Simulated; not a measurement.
**SiC/Hf: a contact from a semiconductor to a metal**

Aim: where the metal's Fermi level sits in the semiconductor's gap in SiC/Hf, and what the stack passes. The semiconductor is SiC zinc blende(111), undoped, with its far face capped by hydrogen, and the metal is Hf hcp(0001), in direct contact. After relaxation the nearest pair at the metal is Hf–Si at 2.89 Å, along the normal. The common net has a side of 3.097 Å, which strains the semiconductor by +0.0 % and the metal by -3.2 %, against typed lattice constants near PBE's. The first steps treat the bulk crystals alone.

Calculated with an electronic-structure code; PBE DFT, plane waves, PAW files, in the first sound run; inputs show where later runs differ.

Most raw output is cut from this account.

### Step 1. The structure

The structure is cubic, space group F-43m (No. 216). Conventional cell: a = 4.380 Å, b = 4.380 Å, c = 4.380 Å, α = 90.00°, β = 90.00°, γ = 90.00°. Si has 4 C at 1.90 Å nearest. Nearest to C lie 4 Si at 1.90 Å. Farther neighbours are not listed.

Coordinates:

```cif
data_structure
_symmetry_space_group_name_H-M 'P 1'
_symmetry_Int_Tables_number 1
_cell_length_a 3.0970
_cell_length_b 3.0970
_cell_length_c 7.5866
_cell_angle_alpha 90.000
_cell_angle_beta 90.000
_cell_angle_gamma 120.000
_cell_volume 63.02
loop_
_atom_site_label
_atom_site_type_symbol
_atom_site_fract_x
_atom_site_fract_y
_atom_site_fract_z
_atom_site_occupancy
Si1 Si 0.00000 0.00000 0.00000 1
C2 C 0.00000 0.00000 0.25000 1
Si3 Si 0.33333 0.66667 0.33333 1
C4 C 0.33333 0.66667 0.58333 1
Si5 Si 0.66667 0.33333 0.66667 1
C6 C 0.66667 0.33333 0.91667 1
```

### Step 2. Layer spacing of the electrode, 6 atoms, electrode SiC zinc blende(111)

The electrode is held to the junction's net and relaxed along the normal; its spacing is used for the ideal lead layers.

The input, input.yaml:

```yaml
crystal:
  lattice:
    - [3.097, 0.0, 0.0]
    - [-1.5485, 2.6820806755, 0.0]
    - [0.0, 0.0, 7.5866014998]
  atoms:
    - { symbol: Si, position: [0.0, 0.0, 0.0] }
    - { symbol: C, position: [0.0, 0.0, 0.25] }
    - { symbol: Si, position: [0.3333333333, 0.6666666667, 0.3333333333] }
    - { symbol: C, position: [0.3333333333, 0.6666666667, 0.5833333333] }
    - { symbol: Si, position: [0.6666666667, 0.3333333333, 0.6666666667] }
    - { symbol: C, position: [0.6666666667, 0.3333333333, 0.9166666667] }
kpoints:
  mp_grid: { grid: [12, 12, 4] }
scf:
  occupations: { method: fermi_dirac, width: 0.1 }
  max_iter: 150
hamiltonian:
  xc: pbe
relax:
  f_tol: 0.01
  max_steps: 40
  cell: { fix: [a, b, angles] }
```

Started as:

```bash
dft run input.yaml --threads 4 --pin off --max-ram 10240MiB --backend cpu --events-out ev --progress --plain --runs-dir out
```

Run time: 10 s. Hardware: 4 threads of Arm Neoverse N1, shared host; peak memory 0.43 GiB.

Little changed from the start: no atom moved by 0.005 Å and no cell edge by 0.1 %.

Numbers from this step:

* free energy: -2661.4807 eV
* Fermi energy: 10.07 eV
* pressure: -0.01165 GPa

### Step 3. The strained electrode, 2 atoms, electrode Hf hcp(0001)

System of this step: Hf. It takes space group P6_3/mmc (No. 194, hexagonal). The conventional cell has a = 3.097 Å, b = 3.097 Å, c = 5.164 Å, α = 90.00°, β = 90.00°, γ = 120.00°. Nearest to Hf lie 12 Hf at 3.10 to 3.14 Å.

input.yaml, the sections that differ from step 2:

```yaml
crystal:
  lattice:
    - [3.097, 0.0, 0.0]
    - [-1.5485, 2.6820806755, 0.0]
    - [0.0, 0.0, 5.1637828125]
  atoms:
    - { symbol: Hf, position: [0.0, 0.0, 0.0] }
    - { symbol: Hf, position: [0.3333333333, 0.6666666667, 0.5] }
kpoints:
  mp_grid: { grid: [12, 12, 6] }
# scf, hamiltonian, relax: as in step 2
```

Elapsed: 8.6 s, on 4 threads; peak memory 0.4 GiB.

The steps of the relaxation:

| step | energy less that of the first step (eV) | largest force component (eV/Å) | pressure (GPa) | volume (Å³) |
| --- | --- | --- | --- | --- |
| 1 | 0.0000 | 0.0000 | 5.77 | 42.89 |
| 2 | -0.0002 | 0.0000 | 4.28 | 43.43 |
| 3 | -0.0011 | 0.0000 | 4.94 | 43.18 |
| 4* | -0.0012 | 0.0000 | 4.94 | 43.18 |

Relaxation steps marked * repeat the geometry before them on a plane-wave basis chosen anew for their cell, so energy and pressure can jump there.

Forces are held to the 24 operations that the run works with; a distortion that breaks them can't arise in this run.

| conventional cell, symmetrised | before | after | change |
| --- | --- | --- | --- |
| a (Å) | 3.097 | 3.097 | -0.0 % |
| b (Å) | 3.097 | 3.097 | -0.0 % |
| c (Å) | 5.164 | 5.199 | +0.7 % |
| volume (Å³/atom) | 21.45 | 21.59 | +0.7 % |

Final coordinates:

```
Hf
1.0
     3.09700    0.00000    0.00000
    -1.54850    2.68208    0.00000
     0.00000    0.00000    5.19888
Hf
2
Cartesian
  0.0000 0.0000 0.0000
  0.0000 1.7881 2.5994
```

Numbers from this step:

| Item | Value |
| --- | --- |
| free energy | -31442.6833 eV |
| Fermi energy | 20.65 eV |
| pressure | 4.942 GPa |

### Step 4. Relaxing the interfaces

System of this step: SiC/Hf. The cell holds 18 atoms: 6 C, 6 Si, 5 Hf and 1 H. Cell: a = 3.097 Å, b = 3.097 Å, c = 42.537 Å, α = 90.0°, β = 90.0°, γ = 120.0°. Vacuum lies along c.

The bonds at the contact set its dipole, and with it the barrier heights, so the interface is relaxed first in a short slab. The dipole correction removes the field between the unlike outer faces.

The input, input.yaml:

```yaml
crystal:
  lattice:
    - [3.097, 0.0, 0.0]
    - [-1.5485, 2.6820806755, 0.0]
    - [0.0, 0.0, 42.5374678747]
  atoms:
    - { symbol: C, position: [0.0, 0.0, 0.1880694926] }
    - { symbol: Si, position: [0.33333333, 0.66666667, 0.202932079] }
    - { symbol: C, position: [0.33333333, 0.66666667, 0.2475198382] }
    - { symbol: Si, position: [0.66666667, 0.33333333, 0.2623824246] }
    - { symbol: C, position: [0.66666667, 0.33333333, 0.3069701838] }
    - { symbol: Si, position: [0.0, 0.0, 0.3218327702] }
    - { symbol: C, position: [0.0, 0.0, 0.3669694485] }
    - { symbol: Si, position: [0.33333333, 0.66666667, 0.3818320349] }
    - { symbol: C, position: [0.33333333, 0.66666667, 0.4264197941] }
    - { symbol: Si, position: [0.66666667, 0.33333333, 0.4412823805] }
    - { symbol: C, position: [0.66666667, 0.33333333, 0.4858701397] }
    - { symbol: Si, position: [0.0, 0.0, 0.5007327261] }
    - { symbol: Hf, position: [0.0, 0.0, 0.569143004] }
    - { symbol: Hf, position: [0.33333333, 0.66666667, 0.6298398799] }
    - { symbol: Hf, position: [0.0, 0.0, 0.6905367557] }
    - { symbol: Hf, position: [0.33333333, 0.66666667, 0.7512336315] }
    - { symbol: Hf, position: [0.0, 0.0, 0.8119305074] }
    - { symbol: H, position: [0.0, 0.0, 0.1622099374] }
kpoints:
  mp_grid: { grid: [8, 8, 1] }
scf:
  occupations: { method: fermi_dirac, width: 0.1 }
  max_iter: 150
hamiltonian:
  xc: pbe
efield:
  axis: 3
  dipole_correction: true
relax:
  f_tol: 0.04
  max_steps: 60
output:
  forces: true
```

Elapsed: 86 s, on 4 threads; peak memory 1.2 GiB.

Step by step:

| step | energy less that of the first step (eV) | largest force component (eV/Å) |
| --- | --- | --- |
| 1 | 0.0000 | 0.7582 |
| 2 | -0.0167 | 0.8385 |
| 3 | -0.0635 | 0.1274 |
| 4 | -0.0647 | 0.0539 |
| 5 | -0.0649 | 0.0056 |

The run keeps the 6 symmetry operations that it works with, so distortions that break them were not tested.

The atoms that moved most (Å):

| atom | dx | dy | dz | length |
| --- | --- | --- | --- | --- |
| Hf16 | 0.000 | 0.000 | 0.088 | 0.088 |
| Hf17 | 0.000 | 0.000 | -0.051 | 0.051 |
| C1 | 0.000 | 0.000 | 0.038 | 0.038 |
| H18 | 0.000 | 0.000 | 0.032 | 0.032 |
| C7 | 0.000 | 0.000 | -0.022 | 0.022 |
| C9 | 0.000 | 0.000 | -0.022 | 0.022 |
| Si8 | 0.000 | 0.000 | -0.022 | 0.022 |
| Si10 | 0.000 | 0.000 | -0.021 | 0.021 |

Numbers from this step:

| Quantity | Value |
| --- | --- |
| free energy | -83943.5898 eV |
| Fermi energy | 8.572 eV |

The largest force component on a free atom ends at 0.0056 eV/Å. At one or more of this run's solves the program warned of density in the dipole ramp over its bound, where dipole, forces and levels can be off.

### Step 5. T(E) from the semiconductor into the metal, atomic planes in the barrier 6, gap between the electrodes 10.51 Å

This step: PBE DFT, plane waves, PAW files; ballistic transmission by layer matching between semi-infinite leads.

System of this step: SiC/Hf. The cell holds 33 atoms: 10 C, 10 Si, 12 Hf and 1 H. Its edges and angles: a = 3.097 Å, b = 3.097 Å, c = 69.980 Å, α = 90.0°, β = 90.0°, γ = 120.0°. Regions: left electrode, 14 atoms (7 C and 7 Si); barrier, 6 atoms (3 C and 3 Si); right electrode, 12 atoms (12 Hf). Vacuum lies along c.

The semiconductor is one lead and the metal the other. The lead's open channels mark its band edges against the Fermi level.

The input, input.yaml:

```yaml
crystal:
  lattice:
    - [3.097, 0.0, 0.0]
    - [-1.5485, 2.6820806755, 0.0]
    - [0.0, 0.0, 69.9804828501]
  atoms:
    - { symbol: C, position: [0.66666667, 0.33333333, 0.1157465578] }
    - { symbol: Si, position: [0.0, 0.0, 0.1247792096] }
    - { symbol: C, position: [0.0, 0.0, 0.1518805244] }
    - { symbol: Si, position: [0.33333333, 0.66666667, 0.1609131762] }
    - { symbol: C, position: [0.33333333, 0.66666667, 0.188014491] }
    - { symbol: Si, position: [0.66666667, 0.33333333, 0.1970471428] }
    - { symbol: C, position: [0.66666667, 0.33333333, 0.2241484576] }
    - { symbol: Si, position: [0.0, 0.0, 0.2331811094] }
[... 21 atom lines left out ...]
    - { symbol: Hf, position: [0.33333333, 0.66666667, 0.8256816474] }
    - { symbol: Hf, position: [0.0, 0.0, 0.862826879] }
    - { symbol: Hf, position: [0.33333333, 0.66666667, 0.8999721106] }
    - { symbol: H, position: [0.66666667, 0.33333333, 0.1000278894] }
kpoints:
  mp_grid: { grid: [12, 12, 1] }
scf:
  occupations: { method: fermi_dirac, width: 0.1 }
  max_iter: 150
hamiltonian:
  xc: pbe
efield:
  axis: 3
  dipole_correction: true
output:
  transmission:
    kmesh: [18, 18]
    e_range: [-2.5, 2.5]
    de: 0.05
    leads: [[5, 7], [26, 28]]
  dos: { projected: true, e_range: [-6, 5], de: 0.05 }
  write_potential: true
  write_density: true
  volumetric_format: npy
  elf: true
```

Elapsed: 11 min, on 4 threads; peak memory 4.5 GiB.

This step gave:

* free energy: -197541.5549 eV
* Fermi energy: 12.04 eV
* level to which the leads are filled: 0 eV from the Fermi level
* transmission at the Fermi level (a spin, zone mean): 0
* channels of the lower lead: 0
* channels of the upper lead: 0.6296
* potential step in the lower lead: 3.9 meV
* potential step in the upper lead: 6.9 meV

One spin. Transmission, zone mean against energy, zero at the Fermi level:

energy (eV), transmission, zone mean and a bar:
```
    -2.50      0.312 ##############################
    -2.35      0.273 ##########################
    -2.25      0.197 ###################
    -2.10      0.130 #############
    -1.95      0.072 #######
    -1.80      0.042 ####
    -1.70      0.017 ##
    -1.55      0.030 ###
    -1.40      0.029 ###
    -1.30      0.052 #####
    -1.25      0.054 #####
    -1.15      0.029 ###
    -1.05      0.038 ####
    -1.00      0.034 ###
    -0.90      0.025 ##
    -0.75      0.009 #
    -0.60      0.000 
    -0.45      0.000 
    -0.35      0.000 
    -0.20      0.000 
    -0.05      0.000 
     0.00      0.000 
     0.05      0.000 
     0.20      0.000 
     0.35      0.000 
     0.45      0.000 
     0.60      0.000 
     0.75      0.000 
     0.90      0.001 
     1.00      0.004 
     1.15      0.013 #
     1.30      0.021 ##
     1.35      0.035 ###
     1.40      0.023 ##
     1.55      0.020 ##
     1.70      0.005 
     1.80      0.005 
     1.95      0.007 #
     2.10      0.009 #
     2.25      0.012 #
     2.35      0.014 #
     2.50      0.018 ##
```

One spin. The open channels, zone mean by energy, zero at the Fermi level:

| energy (eV) | lower lead | upper lead |
| --- | --- | --- |
| -2.400 | 1.67 | 0.593 |
| -2.200 | 1.52 | 0.639 |
| -2.000 | 1.41 | 0.552 |
| -1.800 | 1.32 | 0.552 |
| -1.600 | 1.05 | 0.528 |
| -1.400 | 0.75 | 0.719 |
| -1.200 | 0.583 | 1.12 |
| -1.000 | 0.435 | 1.25 |
| -0.800 | 0.213 | 1.19 |
| -0.600 | 0.0648 | 1.01 |
| -0.400 | 0 | 0.426 |
| -0.200 | 0 | 0.451 |
| 0.000 | 0 | 0.630 |
| 0.200 | 0 | 1.06 |
| 0.400 | 0 | 1.26 |
| 0.600 | 0 | 1.26 |
| 0.800 | 0 | 1.12 |
| 1.000 | 0.0278 | 1.06 |
| 1.200 | 0.0648 | 0.75 |
| 1.400 | 0.120 | 0.765 |
| 1.600 | 0.176 | 0.886 |
| 1.800 | 0.213 | 0.923 |
| 2.000 | 0.306 | 0.948 |
| 2.200 | 0.343 | 1.16 |
| 2.400 | 0.398 | 1.16 |

Projected DOS an atom over height of the atomic layer and energy from the Fermi level. Layers: H C Si C Si C Si C Si C Si C Si C Si C Si C Si C Si Hf Hf Hf Hf Hf Hf Hf Hf Hf Hf Hf Hf; projections on atoms miss part of the total, and the computed bands can run out at the top of the range; a column is the mean of 3 neighbouring layers, the last of those left over.

Ten even steps from '_' (0.00 states/eV) to '@' (1.59 states/eV), each cell a mean:
```
............::--------
....::::::....========
..__..__..__..==----++
________..__..======++
______________========
______________++++++**
______________******++
______________######**
______________%%@@@@@@
____________..@@%%%%%%
____________..**----**
____________..**%%%%%%
..::..::....::%%######
..--::--::--..======--
::--::--::--::++++++++
::==----::==::++====++
::==----::--::--====--
..--::--::--::--------
::::::::::::::..::::..
::::::::..::::........
::::::::::::..________
......::......________
```
Columns: height of the atomic layer (Å) from 7.94 to 60.4 (not evenly spaced); rows upwards: energy from the Fermi level (eV) from -6 to 5.

ELF in the ca plane at fractional y = 0.000, with atoms of Si and C and Hf within 0.2 Å of it. It is the smooth field of the valence electrons, not physical close to the nuclei.

Values, 5 rows by 16 columns, each cell a mean:
```
0.00 0.00 0.00 0.00 0.00 0.00 0.02 0.21 0.40 0.59 0.61 0.61 0.08 0.18 0.10 0.36
0.00 0.00 0.00 0.00 0.00 0.02 0.19 0.39 0.76 0.33 0.59 0.57 0.36 0.72 0.33 0.58
0.00 0.00 0.00 0.00 0.00 0.04 0.39 0.48 0.71 0.20 0.33 0.39 0.53 0.88 0.44 0.58
0.00 0.00 0.00 0.00 0.00 0.01 0.10 0.33 0.72 0.43 0.70 0.63 0.24 0.56 0.25 0.55
0.00 0.00 0.00 0.00 0.00 0.00 0.01 0.17 0.29 0.63 0.48 0.57 0.05 0.09 0.07 0.27
```
Columns run along c (16.0 Å, from fractional 0.00 to 0.23 of the cell), rows up along a (3.1 Å). Atoms in or near the plane, at fractional coordinates: Si at (0.12, 0.00), C at (0.15, 0.00).

Electrostatic potential energy in the ca plane at fractional y = 0.000, with atoms of Si and C and Hf within 0.2 Å of it. With pseudopotentials it is smooth inside the atoms' cores, unlike the true potential.

Values in eV, 5 rows by 16 columns, each cell a mean:
```
 16  16  16  16  16  16  16  12 -23 -10 -16   4  15  14  13   1
 16  16  16  16  16  16  16  14   7  10  11   7  13   9  10  11
 16  16  16  16  16  16  16  14  12  13  11   4  12   5   8  12
 16  16  16  16  16  16  16  14  -1   5   7   9  14  11  11   9
 16  16  16  16  16  16  16  11 -28 -15 -25   0  15  14  13  -3
```
Columns run along c (16.0 Å, from fractional 0.00 to 0.23 of the cell; values clipped at the 3rd and 97th percentile), rows up along a (3.1 Å). Atoms in or near the plane, at fractional coordinates: Si at (0.12, 0.00), C at (0.15, 0.00).

Valence density in the ca plane at fractional y = 0.000, with atoms of Si and C and Hf within 0.2 Å of it. It is the smooth field of the valence electrons, not physical close to the nuclei.

Ten steps, logarithmic in the rise over the least value, from '0' (0 e/Å³) to '9' (30 e/Å³), each cell a mean:
```
23343100000000001100111147986210011001379963
12232100001000001111110024653100111000146541
01111100112110011111000001211000122100012210
00011101122211011110000000000001233100000000
00111100122211011111000000110001122100001100
11222100011100001111100012431000111100123321
22333100000000001111111136874100011001257752
23443100000000001000111158996210011001379973
```
Columns run along c (16.0 Å, from fractional 0.36 to 0.59 of the cell), rows up along a (3.1 Å). Atoms in or near the plane, at fractional coordinates: C at (0.37, 0.00), Si at (0.45, 0.00), Hf at (0.49, 0.00), Hf at (0.57, 0.00).

The semiconductor's channels close between -0.60 and +0.85 eV. In the worse lead the potential repeats within 6.9 meV, which the program lets pass. At one or more of this run's solves the program warned of density in the dipole ramp over its bound, where dipole, forces and levels can be off.

(Continued in part 2 of 2.)

[Logs are printed without paths, hosts, clocks, repeated set-up lines and the standing remarks that a program may print on its own settings, such as how far it seeks lower states.]

[Hosts, paths, dates, database ids (printed as entryN), source tags and the programs' standing remarks are cut or masked in the printed files.]
